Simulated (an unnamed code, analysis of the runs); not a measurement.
## linear enediyne with direct metal-carbon ends, between Au (111) faces with adatoms

Aim: how well does this molecule conduct, and through which levels?

Calculated with the unnamed code; DFT PBE, plane waves, PAW; relaxation of a junction, electrodes held but for their tips, in the first sound run; inputs show where later runs differ.

Most raw output is cut from this account.

**1. The starting structure**

The cell holds 55 atoms: 47 Au, 6 C and 2 H. Its edges and angles: a = 8.825 Å, b = 8.825 Å, c = 24.174 Å, α = 90.0°, β = 90.0°, γ = 60.0°. Electrodes: Au (111) 3x3 face with an adatom; the apex atoms were set 10.100 Å apart; the free molecule is C#C/C=C/C#C. Regions: lower lead, 28 atoms (28 Au); bridge, 8 atoms (6 C and 2 H); upper lead, 19 atoms (19 Au). The structure is stacked along c, and the current runs across the ab planes.

**2. Relaxing the junction**

The bridge and the electrodes' tips relax, while 45 atoms stay at the lead's spacing, so that the ends still repeat as a lead.

input.yaml

```yaml
crystal:
  lattice:
    - [8.8246926292, 0.0, 0.0]
    - [4.4123463146, 7.6424079975, 0.0]
    - [0.0, 0.0, 24.174334814]
  atoms:
    - { symbol: Au, position: [0.833333333, 0.833333333, 0.0] }
    - { symbol: Au, position: [0.833333333, 0.166666667, 0.0] }
    - { symbol: Au, position: [0.833333333, 0.5, 0.0] }
    - { symbol: Au, position: [0.166666667, 0.833333333, 0.0] }
    - { symbol: Au, position: [0.166666667, 0.166666667, 0.0] }
    - { symbol: Au, position: [0.166666667, 0.5, 0.0] }
    - { symbol: Au, position: [0.5, 0.833333333, 0.0] }
    - { symbol: Au, position: [0.5, 0.166666667, 0.0] }
[... 43 atom lines left out ...]
    - { symbol: Au, position: [0.722222222, 0.055555556, 0.900647644] }
    - { symbol: Au, position: [0.055555556, 0.388888889, 0.900647644] }
    - { symbol: Au, position: [0.055555556, 0.722222222, 0.900647644] }
    - { symbol: Au, position: [0.055555556, 0.055555556, 0.900647644] }
kpoints:
  mp_grid: { grid: [2, 2, 1] }
scf:
  occupations: { method: fermi_dirac, width: 0.1 }
hamiltonian:
  xc: pbe
relax:
  constraints:
    - { sites: [0, 1, 2, 3, 4, 5, 6, 7, 8, 9, 10, 11, 12, 13, 14, 15, 16, 17, 18, 19, 20, 21, 22, 23, 24, 25, 26, 37, 38, 39, 40, 41, 42, 43, 44, 45, 46, 47, 48, 49, 50, 51, 52, 53, 54] }
  f_tol: 0.05
  max_steps: 35
```

Started as:

```bash
dft run input.yaml --threads 4 --pin off --max-ram 16384MiB --backend cpu --events-out ev --progress --plain --runs-dir out
```

Wall time 6.2 min (4 threads of Arm Neoverse V2, shared host); peak memory 11 GiB.

Relaxation path:

| step | energy less that of the first step (eV) | largest force component (eV/Å) |
| --- | --- | --- |
| 1 | 0.0000 | 4.6255 |
| 2 | -0.2864 | 1.1766 |
| 3 | -0.3239 | 0.3721 |
| 4 | -0.3295 | 0.1580 |
| 5 | -0.3320 | 0.0638 |
| 6 | -0.3325 | 0.0117 |

Forces are held to the 2 operations that the run works with; a distortion that breaks them can't arise in this run.

The atoms that moved most (Å):

| atom | dx | dy | dz | length |
| --- | --- | --- | --- | --- |
| H36 | -0.007 | 0.042 | 0.141 | 0.148 |
| H35 | 0.007 | -0.042 | -0.141 | 0.148 |
| C29 | 0.096 | 0.000 | -0.084 | 0.128 |
| C34 | -0.096 | 0.000 | 0.084 | 0.128 |
| C30 | 0.111 | -0.005 | -0.040 | 0.118 |
| C33 | -0.111 | 0.005 | 0.040 | 0.118 |
| C32 | -0.038 | 0.013 | 0.074 | 0.085 |
| C31 | 0.038 | -0.013 | -0.074 | 0.085 |

Numbers from this step:

| Property | Result |
| --- | --- |
| energy at zero smearing | -619541.5081 eV |

The largest force component on a free atom ends at 0.012 eV/Å, under the limit of 0.05. The apex atoms end 10.11 Å apart, and their nearest bridge atoms lie at 1.96 Å (Au–C) and 1.96 Å (Au–C).

**3. The open system**

This step: DFT PBE, plane waves, PAW; transmission of a junction between electrodes (unnamed code).

The cell is now read as a scatterer between two semi-infinite leads, named by two sites one period apart. The scattering states in its self-consistent potential are matched to the leads' states at each energy. A mesh across the current samples the surface zone of the faces.

input.yaml: that of step 2 with these lines changed.

```diff
@@ -33,12 +33,12 @@
     - { symbol: Au, position: [0.722222222, 0.722222222, 0.198704712] }
-    - { symbol: Au, position: [0.5, 0.5, 0.291102403] }
-    - { symbol: C, position: [0.474153633, 0.499999899, 0.37520174] }
-    - { symbol: C, position: [0.458957339, 0.499999849, 0.424545482] }
-    - { symbol: C, position: [0.440295416, 0.499999821, 0.482917936] }
-    - { symbol: C, position: [0.559704626, 0.499999822, 0.517082058] }
-    - { symbol: C, position: [0.541042692, 0.499999848, 0.575454513] }
-    - { symbol: C, position: [0.525846375, 0.499999895, 0.624798256] }
-    - { symbol: H, position: [0.325422377, 0.499999822, 0.499065137] }
-    - { symbol: H, position: [0.674577659, 0.499999822, 0.500934853] }
-    - { symbol: Au, position: [0.5, 0.5, 0.708897597] }
+    - { symbol: Au, position: [0.4987636997, 0.5019671467, 0.2909907109] }
+    - { symbol: C, position: [0.4850634914, 0.5000500205, 0.3717352438] }
+    - { symbol: C, position: [0.4718659222, 0.4993596415, 0.4228887102] }
+    - { symbol: C, position: [0.4455048027, 0.498279735, 0.4798398543] }
+    - { symbol: C, position: [0.5544951973, 0.501720265, 0.5201601457] }
+    - { symbol: C, position: [0.5281340778, 0.5006403585, 0.5771112898] }
+    - { symbol: C, position: [0.5149365086, 0.4999499795, 0.6282647562] }
+    - { symbol: H, position: [0.328992589, 0.4944404328, 0.4932285077] }
+    - { symbol: H, position: [0.671007411, 0.5055595672, 0.5067714923] }
+    - { symbol: Au, position: [0.5012363003, 0.4980328533, 0.7090092891] }
     - { symbol: Au, position: [0.277777778, 0.277777778, 0.801295288] }
@@ -62,3 +62,3 @@
 kpoints:
-  mp_grid: { grid: [2, 2, 1] }
+  mp_grid: { grid: [4, 4, 1] }
 scf:
@@ -67,6 +67,12 @@
   xc: pbe
-relax:
-  constraints:
-    - { sites: [0, 1, 2, 3, 4, 5, 6, 7, 8, 9, 10, 11, 12, 13, 14, 15, 16, 17, 18, 19, 20, 21, 22, 23, 24, 25, 26, 37, 38, 39, 40, 41, 42, 43, 44, 45, 46, 47, 48, 49, 50, 51, 52, 53, 54] }
-  f_tol: 0.05
-  max_steps: 35
+output:
+  transmission:
+    leads: [[46, 8]]
+    e_range: [-1.26, 1.26]
+    de: 0.035
+    kmesh: [4, 4]
+  dos: { projected: true, e_range: [-5, 4] }
+  write_potential: true
+  write_density: true
+  volumetric_format: npy
+  elf: true
```

It took 2.1 h on 4 threads; peak memory 12 GiB.

This step gave:

| Property | Result |
| --- | --- |
| energy at zero smearing | -619543.4696 eV |
| transmission at the energy nearest the Fermi level, one spin | 0.2257 |
| step of the lead's Hamiltonian | 36.2 meV |
| conductance of the junction | 0.2367 G₀ |
| conductance of the bulk lead, a 3×3 cell, mean over the mesh | 7.646 G₀ |
| channels of the bulk lead, one spin, mean over the mesh | 7.438 |

Transmission, one spin against energy, zero at the Fermi level:

energy (eV), transmission, one spin and a bar:
```
    -1.26      0.118 ###
    -1.19      0.357 ###########
    -1.08      0.951 ##############################
    -1.01      0.957 ##############################
    -0.91      0.182 #####
    -0.84      0.065 ##
    -0.73      0.038 #
    -0.67      0.038 #
    -0.56      0.051 #
    -0.49      0.070 ##
    -0.39      0.145 ####
    -0.32      0.293 #########
    -0.21      0.904 ############################
    -0.17      0.950 ##############################
    -0.14      0.798 #########################
    -0.04      0.289 #########
     0.00      0.226 #######
     0.04      0.168 #####
     0.14      0.082 ##
     0.21      0.060 #
     0.32      0.042 #
     0.39      0.040 #
     0.49      0.026 
     0.56      0.022 
     0.67      0.019 
     0.73      0.018 
     0.84      0.017 
     0.91      0.017 
     1.01      0.017 
     1.08      0.018 
     1.19      0.019 
     1.26      0.020
```

The open channels of the lead, one spin by energy, zero at the Fermi level:

| energy (eV) | open channels of the lead, one spin |
| --- | --- |
| -1.190 | 5.69 |
| -1.085 | 5.69 |
| -1.015 | 5.69 |
| -0.910 | 5.69 |
| -0.805 | 5.69 |
| -0.700 | 5.69 |
| -0.595 | 5.81 |
| -0.490 | 5.81 |
| -0.385 | 6.44 |
| -0.315 | 6.44 |
| -0.210 | 7.69 |
| -0.105 | 7.69 |
| 0.000 | 7.44 |
| 0.105 | 7.69 |
| 0.210 | 7.69 |
| 0.315 | 7.31 |
| 0.385 | 7.31 |
| 0.490 | 7.31 |
| 0.595 | 7.31 |
| 0.700 | 7.31 |
| 0.805 | 7.31 |
| 0.910 | 7.31 |
| 1.015 | 7.31 |
| 1.085 | 8.06 |
| 1.190 | 8.06 |

Table of planar mean of the electrostatic potential energy, less the Fermi level by z:

| z (Å) | planar mean of the electrostatic potential energy, less the Fermi level (eV) |
| --- | --- |
| 0 | -16.2 |
| 1 | -0.0784 |
| 2 | -12.5 |
| 3 | -8.27 |
| 4 | -3.05 |
| 5 | -15.0 |
| 6 | 2.61 |
| 7 | 3.00 |
| 8 | 5.05 |
| 9 | 4.42 |
| 10 | 4.58 |
| 11 | 4.89 |
| 12 | 3.65 |
| 13 | 4.60 |
| 14 | 4.35 |
| 15 | 4.59 |
| 16 | 5.24 |
| 17 | 3.12 |
| 18 | 3.20 |
| 19 | -12.7 |
| 20 | -7.24 |
| 21 | -3.99 |
| 22 | -15.0 |
| 23 | 0.893 |
| 24 | -15.4 |

Projected DOS an atom over height of the atomic layer and energy from the Fermi level. Layers: Au9 Au9 Au9 Au C C C C C C Au Au9 Au9 (hydrogen named only where alone); broadened by a Gaussian of 0.15 eV, since few k-points sample the long cell.

Ten even steps from '_' (0.01 states/eV) to '@' (4.71 states/eV), each cell a mean:
```
__________________________
__________________________
__________________________
__________________________
__________________________
________..________..______
________..________..______
________....____....______
______....::____::....____
____..::....____....::..__
::::::==....____....==::::
++++++++....____....++++++
====++++____________++++==
--==++@@..________..@@++==
----++@@____________@@++--
++--++++____________++++--
----++==____________==++--
====**--__..____..__--**==
**++**--____________--**++
++++====____________====++
++====--____________--====
==----..____....____..----
```
Columns: height of the atomic layer (Å) from 0 to 21.8 (not evenly spaced); rows upwards: energy from the Fermi level (eV) from -4.97 to 1.47.

Electrostatic potential energy in the ca plane at fractional y = 0.494, with atoms of Au and C and H within 0.2 Å of it. With pseudopotentials it is smooth inside the atoms' cores, unlike the true potential.

Values in eV, 13 rows by 16 columns, each cell a mean:
```
  5  -5  10  13  13  13  13  13  13  13  13  13  13  13  11   1
 10   9  12  13  13  13  13  13  13  13  13  13  13  13  12   9
 10   8  12  13  13  13  13  13  12  12  13  13  13  13  12   9
  4  -6  10  12  13  13  13  12  -1   9  13  13  13  13  11   1
  2 -11   8   6  11  13  13  12  -9  -1   8  11  11   6   9  -2
  9   6   0 -31  -3  -5   2   7 -17 -28 -30 -21  -4 -31  -7   7
 11   9  -7 -41 -16 -39 -34 -22 -25  -9 -26 -30 -13 -41 -17   9
  7   0   4 -17   3  -6 -11 -15 -20  10  10   8   7 -16   0   5
  1 -14   9  10  12  13  12   8 -16  11  13  13  13  11  10  -3
  7   1  11  13  13  13  13  12   7  12  13  13  13  13  12   5
 11  10  12  13  13  13  13  13  12  13  13  13  13  13  12  10
  9   5  11  13  13  13  13  13  13  13  13  13  13  13  12   8
  2 -12   9  13  13  13  13  13  13  13  13  13  13  13  11  -2
```
Columns run along c (16.0 Å, from fractional 0.16 to 0.82 of the cell; values clipped at the 3rd and 97th percentile), rows up along a (8.8 Å). Atoms in or near the plane, at fractional coordinates: Au at (0.29, 0.50), C at (0.37, 0.49), C at (0.42, 0.47), C at (0.48, 0.45), C at (0.52, 0.55), C at (0.58, 0.53), C at (0.63, 0.51), H at (0.49, 0.33), H at (0.51, 0.67), Au at (0.71, 0.50).

ELF in the ca plane at fractional y = 0.494, with atoms of Au and C and H within 0.2 Å of it. It is the smooth field of the valence electrons, not physical close to the nuclei.

Ten even steps from '0' (0.00 × 1e-1) to '9' (9.98 × 1e-1), each cell a mean:
```
00000000000000000000000000012233321223432112
00000000000000000000000000011222221122322123
00000000001110000000000000001122211112221235
00000000014652000000000000001122111111111245
00000000037985100000000000001122111111211235
00000000059998200011000000001222211122222224
00001100059998300232110111011233321123332122
11123310049998412455321122112233322234432111
23455641017998545777653233322233321233432112
35667764114654775787774344432222221122322123
37768876435623871585484356532222111112221235
48438736756865872583284467641222110111111245
47338516842764566886584466531222111111211235
47678747742641147877763345432222211122222224
35678765578961015665542234322223321123332122
23456632389994002443221222212233322234432111
11233310389996000111101111112233321233432112
00011000289996000000000000011222221122322123
00000000169984000000000000001122211112221235
00000000026752000000000000001122111111111245
00000000002220000000000000001122111111211235
00000000000000000000000000011222211122222224
00000000000000000000000000012233321123332122
00000000000000000000000000012233322234432111
```
Columns run along c (16.0 Å, from fractional 0.34 to 1.00 of the cell), rows up along a (8.8 Å). Atoms in or near the plane, at fractional coordinates: C at (0.37, 0.49), C at (0.42, 0.47), C at (0.48, 0.45), C at (0.52, 0.55), C at (0.58, 0.53), C at (0.63, 0.51), H at (0.49, 0.33), H at (0.51, 0.67), Au at (0.71, 0.50).

Valence density in the ca plane at fractional y = 0.494, with atoms of Au and C and H within 0.2 Å of it. It is the smooth field of the valence electrons, not physical close to the nuclei.

Values in units of 1e0 e/Å³, 13 rows by 16 columns, each cell a mean:
```
0.0 0.0 0.0 0.0 0.0 0.0 0.0 0.0 0.0 0.0 0.2 0.7 0.3 0.8 0.6 0.4
0.0 0.0 0.0 0.0 0.0 0.0 0.0 0.0 0.0 0.0 0.1 0.2 0.1 0.2 0.2 2.6
0.0 0.0 0.0 0.0 0.0 0.0 0.0 0.0 0.0 0.0 0.1 0.2 0.1 0.2 0.2 2.5
0.0 0.0 0.0 0.1 0.4 0.1 0.0 0.0 0.0 0.0 0.2 0.7 0.3 0.9 0.6 0.4
0.1 0.1 0.1 0.2 1.4 0.4 0.3 0.2 0.2 0.4 0.3 1.0 0.3 1.1 0.8 0.3
0.6 0.8 0.5 0.4 1.7 1.6 1.7 1.2 2.0 4.9 0.4 0.3 0.2 0.3 0.3 1.7
1.3 2.1 1.8 1.6 1.5 1.1 1.7 1.5 3.7 9.2 0.5 0.2 0.1 0.2 0.2 3.1
0.6 1.0 1.1 1.6 0.7 0.2 0.3 0.4 0.9 2.2 0.3 0.5 0.2 0.6 0.4 0.8
0.1 0.1 0.1 0.8 0.6 0.0 0.0 0.0 0.1 0.1 0.3 1.1 0.3 1.3 0.9 0.2
0.0 0.0 0.0 0.1 0.1 0.0 0.0 0.0 0.0 0.0 0.2 0.5 0.2 0.5 0.4 0.9
0.0 0.0 0.0 0.0 0.0 0.0 0.0 0.0 0.0 0.0 0.1 0.2 0.1 0.2 0.2 3.2
0.0 0.0 0.0 0.0 0.0 0.0 0.0 0.0 0.0 0.0 0.1 0.3 0.2 0.3 0.3 1.6
0.0 0.0 0.0 0.0 0.0 0.0 0.0 0.0 0.0 0.0 0.2 1.0 0.3 1.2 0.8 0.2
```
Columns run along c (16.0 Å, from fractional 0.34 to 1.00 of the cell), rows up along a (8.8 Å). Atoms in or near the plane, at fractional coordinates: C at (0.37, 0.49), C at (0.42, 0.47), C at (0.48, 0.45), C at (0.52, 0.55), C at (0.58, 0.53), C at (0.63, 0.51), H at (0.49, 0.33), H at (0.51, 0.67), Au at (0.71, 0.50).

By hand: the program gives 2.7188 × 10^13 S/m² over the cell's cross-section of 67.44 Å² = 6.744 × 10^-19 m², so one cell conducts 1.834 × 10^-5 S. Divided by G0 = 2e²/h = 7.748 × 10^-5 S this is 0.237 G0, a resistance of 54.5 kΩ.

The conductance is 0.237 G₀. The value hangs on where a semilocal functional puts the molecule's levels, which is known only roughly. The lead's Hamiltonian steps by 36.2 meV, which the program calls too much for a lead. The largest term of the program's error estimate is 67 %, from the steps of its leads' Hamiltonians or their offsets.

**4. Conductance and thermopower from T(E)**

This step: Landauer integrals over the computed T(E), interpolated linearly between its energies (analysis of the runs above).

Conductance and thermopower are moments of T(E) over the thermal window; sliding the window along E stands for a gate that leaves T(E) rigid.

Numbers from this step:

```yaml
conductance_at_300_k_interpolated_from_t_e: 0.2445 G₀
thermopower_at_300_k: 63.54 μV/K
lorenz_number_over_l0: 1.101
```

[end of part 1 of 2]

[Logs are printed without paths, hosts, clocks, repeated set-up lines and the standing remarks that a program may print on its own settings, such as how far it seeks lower states.]

[Hosts, paths, dates, database ids (printed as entryN), source tags and the programs' standing remarks are cut or masked in the printed files.]
